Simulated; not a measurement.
# One crystal, many levels of theory: Ge3F2 (fluorine-terminated (110) film, 3 layers), part 2 of 2

Aim: the gap of Ge3F2 (fluorine-terminated (110) film, 3 layers) at several levels of theory on one structure, with the time that each takes.

Density functionals, hybrids and G0W0, plane waves, PAW. Known limits of the many-body steps: finite bands, screening cutoff and k mesh; no spin-orbit coupling in G0W0.

So far. Step 4 (HSE06 on the 6×4×1 mesh): Over mesh and listed points the gap is 1.349 eV, from k = Γ to k = (0.000, 0.350, 0.000). The least direct gap found is 1.866 eV, at k = (0.000, 0.100, 0.000). On the 6×4×1 mesh alone the same run gives 1.350 eV, so that mesh misses an edge of HSE06: 1.350 − 1.349 = +0.001 eV. HSE06 against PBEsol: 1.349 − 0.581 = +0.768 eV, with the same mesh, files and cutoff, and both edges at the same k points.

In doubt: masses and optical values from hybrid runs of this build are listed as unsure, which bears on the screening that GW takes from such a start.

## Step 6: G0W0@HSE06, 4×4×1 mesh, 571 empty bands, screening to 45 eV, PAW set soft_1 files

This step: G0W0 on HSE06, plane waves, PAW; PAW set soft_1.

Input file input.yaml:

```yaml
crystal:
  lattice:
    - [4.000810168, 0.0, 0.0]
    - [0.0, 5.658, 0.0]
    - [0.0, 0.0, 36.8]
  atoms:
    - { symbol: Ge, position: [0.0, 0.0031341128, 0.4458517281] }
    - { symbol: Ge, position: [0.0, 0.7493803981, 0.5] }
    - { symbol: Ge, position: [0.5, 0.5006196019, 0.5] }
    - { symbol: Ge, position: [0.5, 0.2468658872, 0.4458517281] }
    - { symbol: Ge, position: [0.0, 0.0031341128, 0.5541482719] }
    - { symbol: Ge, position: [0.5, 0.2468658872, 0.5541482719] }
    - { symbol: F, position: [0.0, 0.8189139309, 0.4079086255] }
    - { symbol: F, position: [0.5, 0.4310860691, 0.4079086255] }
    - { symbol: F, position: [0.0, 0.8189139309, 0.5920913745] }
    - { symbol: F, position: [0.5, 0.4310860691, 0.5920913745] }
  periodic: [true, true, false]
kpoints:
  mp_grid: { grid: [4, 4, 1] }
hamiltonian:
  xc: hse06
  pseudopotentials: { kind: paw, paw: { folder: soft_1 } }
scf:
  occupations: { method: fixed }
gw:
  n_empty_bands: 571
  ecut_chi: 45
  qp_bands: [v3, c3]
  qp_kpoints: band_edges
  screening: { model: contour_deformation }
```

Started as:

```bash
$ dft run input.yaml --threads 3 --pin off --max-ram 92160MiB --backend cuda --events-out ev --progress --plain --runs-dir out --devices 1 --max-vram 13GiB
```

Numbers of over 12 decimals in the logs are rounded to 6 here.

Log:

```text
GPUs: using 1 of 1 available (devices: 1).
[...]
GPU FFT provider: cuFFT
GPU libraries: cuBLAS 13.8.2, cuFFT 12.4.0, cuSOLVER 12.3.4
Crystal: 10 atoms, lattice volume = 833.026 Å³
Basis set: ecut = 420 eV, 16365 PW (Γ)
Bands: 68, of which v1, the nominal top of the filled ones, is band 56 counted from 1 (55 counted from 0)
Symmetry: 8 space group operations
[...]
k-points: 9 of 16
[...]
1    54     -9.0778   -17.6789     1.7856   -15.8135  0.7546    -9.1577    -9.1575  root
     1    55     -8.2719   -17.5839     1.7128   -15.7551  0.7584    -8.3883    -8.3880  root
[...]
8    56     -9.4608   -16.5708     1.6715   -14.8107  0.7538    -9.5497    -9.5494  root
     8    57     -5.0510   -10.5601    -3.0470   -14.2229  0.7691    -4.4235    -4.4352  root
     8    58     -5.0510   -10.5601    -3.0470   -14.2229  0.7691    -4.4235    -4.4352  root
     8    59     -3.0848    -7.4945    -3.5525   -11.4348  0.7595    -2.6911    -2.6970  root
[key lines of the parts left out:]
Free energy (F): -29006.941940 eV
Fermi energy:    -7.416461 eV
```

Elapsed: 6.9 min, on 1 × NVIDIA H100 80GB HBM3 (shared by 6 runs) with 3 threads of AMD EPYC 7R13 (Zen 3), shared host; peak memory 4.6 GiB.

This step gave:

- bands summed: 627
- plane waves in the screening matrix: 571
- G0W0 gap over the corrected points: 1.943 eV
- k of the valence top: 0, 0, 0
- k of the conduction bottom: 0, -0.5, 0
- starting gap on the mesh: 1.389 eV
- Z at the valence top: 0.7691
- Z at the conduction bottom: 0.7710
- least direct G0W0 gap over the corrected points: 2.553 eV

Over 5 of 9 irreducible mesh points the G0W0 gap is 1.943 eV, from k = Γ to k = (0.000, -0.500, 0.000). The HSE06 gap of this run on the mesh is 1.389 eV. The two states that bound the G0W0 gap lie that far apart at the start, so the correction of the gap is 1.943 − 1.389 = +0.554 eV. G0W0@HSE06 against G0W0@PBEsol with 1284 bands: 1.943 − 1.380 = +0.563 eV. The runs also differ in empty bands (1228 and 571) and screening cutoff (eV) (75.0 and 45), so how much of this comes from the start alone is not known.

## Step 7: The ladder

Each gap is the least one over the points named; times are wall times on shared hosts, not benchmarks. A G0W0 time includes the run's own self-consistent start. Runs with listed points see these and the mesh alone, so an edge that moves elsewhere is missed. Rows marked * are further runs, not shown as steps, whose inputs differ from the G0W0 step on the same start in the columns given; solver thresholds can differ too.

```tsv
level	mesh	files, cutoff	bands summed, screening	points	gap (eV)	valence top	conduction bottom	least direct gap (eV)	time
PBEsol	6×4×1	soft_1 PAW, 420 eV	-	mesh and path	0.581	Γ	(0.000, 0.350, 0.000)	0.939	10 s
PBEsol+SOC	6×4×1	soft_1 PAW, 420 eV	-	mesh and listed points	0.582	Γ	(0.000, 0.350, 0.000)	0.941	12 s
HSE06	6×4×1	soft_1 PAW, 420 eV	-	mesh and listed points	1.349	Γ	(0.000, 0.350, 0.000)	1.866	87 s
G0W0@PBEsol*	4×4×1	soft_1 PAW, 420 eV	552, 41 eV	all 9 irreducible mesh points	1.237	Γ	(0.000, -0.500, 0.000)	1.729	53 s
G0W0@PBEsol	4×4×1	soft_1 PAW, 420 eV	1284, 75 eV	5 of 9 irreducible mesh points	1.380	Γ	(0.000, -0.500, 0.000)	1.865	1.8 min
G0W0@HSE06	4×4×1	soft_1 PAW, 420 eV	627, 45 eV	5 of 9 irreducible mesh points	1.943	Γ	(0.000, -0.500, 0.000)	2.553	6.9 min
```

## Step 8: What came out

```yaml
pbesol_over_mesh_and_path: 0.581 eV
pbesol_soc_over_mesh_and_listed_points: 0.582 eV
hse06_over_mesh_and_listed_points: 1.349 eV
g0w0_pbesol_1284_bands_4x4x1_over_5_of_9_irreducible_mesh_points: 1.380 eV
g0w0_hse06_over_5_of_9_irreducible_mesh_points: 1.943 eV
known_limits: finite bands, screening cutoff and k mesh; no spin-orbit coupling in G0W0
```

The rows run from 0.581 eV (PBEsol) to 1.943 eV (G0W0@HSE06). They differ in mesh, bands and screening cutoff of G0W0 and the points over which the gap was sought as well as in level, so only pairs that share these are like for like. PBEsol+SOC against PBEsol: 0.582 − 0.581 = +0.001 eV, with the same mesh, set of files (read in its fully relativistic form for the spin-orbit run) and cutoff, and both edges at the same k points. The spin-orbit run sees mesh and listed points alone, so its gap is an upper bound: the coupling can move an edge off these points, and the change over the zone, its sign included where it is small, is not known. HSE06 against PBEsol: 1.349 − 0.581 = +0.768 eV, with the same mesh, files and cutoff, and both edges at the same k points. G0W0@PBEsol (1284 bands, 4×4×1) moves the gap of its own start on the mesh by 1.380 − 0.607 = +0.773 eV, between the same two levels. Over mesh and path, PBEsol puts the conduction bottom at k = (0.000, 0.350, 0.000), where no G0W0 correction was computed. The G0W0 gap over the whole zone is therefore not known from this run; at its settings it can only be equal to or under the 1.380 eV found, and no correction is carried over from another point. For the start itself the gap is 0.581 eV over mesh and path and 0.607 eV on the mesh of the G0W0 run, in runs that differ in mesh (6×4×1 and 4×4×1). G0W0@HSE06 moves the gap of its own start on the mesh by 1.943 − 1.389 = +0.554 eV, between the same two levels. Over mesh and listed points, HSE06 puts the conduction bottom at k = (0.000, 0.350, 0.000), where no G0W0 correction was computed. The G0W0 gap over the whole zone is therefore not known from this run; at its settings it can only be equal to or under the 1.943 eV found, and no correction is carried over from another point. For the start itself the gap is 1.349 eV over mesh and listed points and 1.389 eV on the mesh of the G0W0 run, in runs that differ in mesh (6×4×1 and 4×4×1). What spin-orbit coupling does to the G0W0 levels was not computed, so no sum with the G0W0 gap is formed. For G0W0@PBEsol: from 552 bands and 41 eV to 1284 bands and 75 eV the gap moves by 1.380 − 1.237 = +0.143 eV; bands and screening cutoff rise together, so their parts are not told apart. Two runs can't test a law of convergence, so the limit is not known. The other G0W0 rows are shown at one basis each (627 bands), so their distance from the limit is not known here. The G0W0 runs are scalar-relativistic. No pair of G0W0 runs that differ in the mesh alone is shown (4×4×1 is a supercell whose nearest images lie 16 Å apart), so the error from the mesh is not known here. G0W0 is shown with one set of atomic data (soft_1 PAW), so the error from the files is not known here.

[Paths, hosts, dates, memory and timing lines, banners, echoed tables and standing remarks are left out of the program output.]

[Logs are printed without paths, hosts, clocks, repeated set-up lines and the standing remarks that a program may print on its own settings, such as how far it seeks lower states.]

[Runs of the session that timed out or met a known fault of the program may be left out.]

[Cells called generated may have been cut or substituted from an entry of the Crystallography Open Database or the Materials Project.]

[Hosts, paths, dates, database ids (printed as entryN), source tags and the programs' standing remarks are cut or masked in the printed files.]
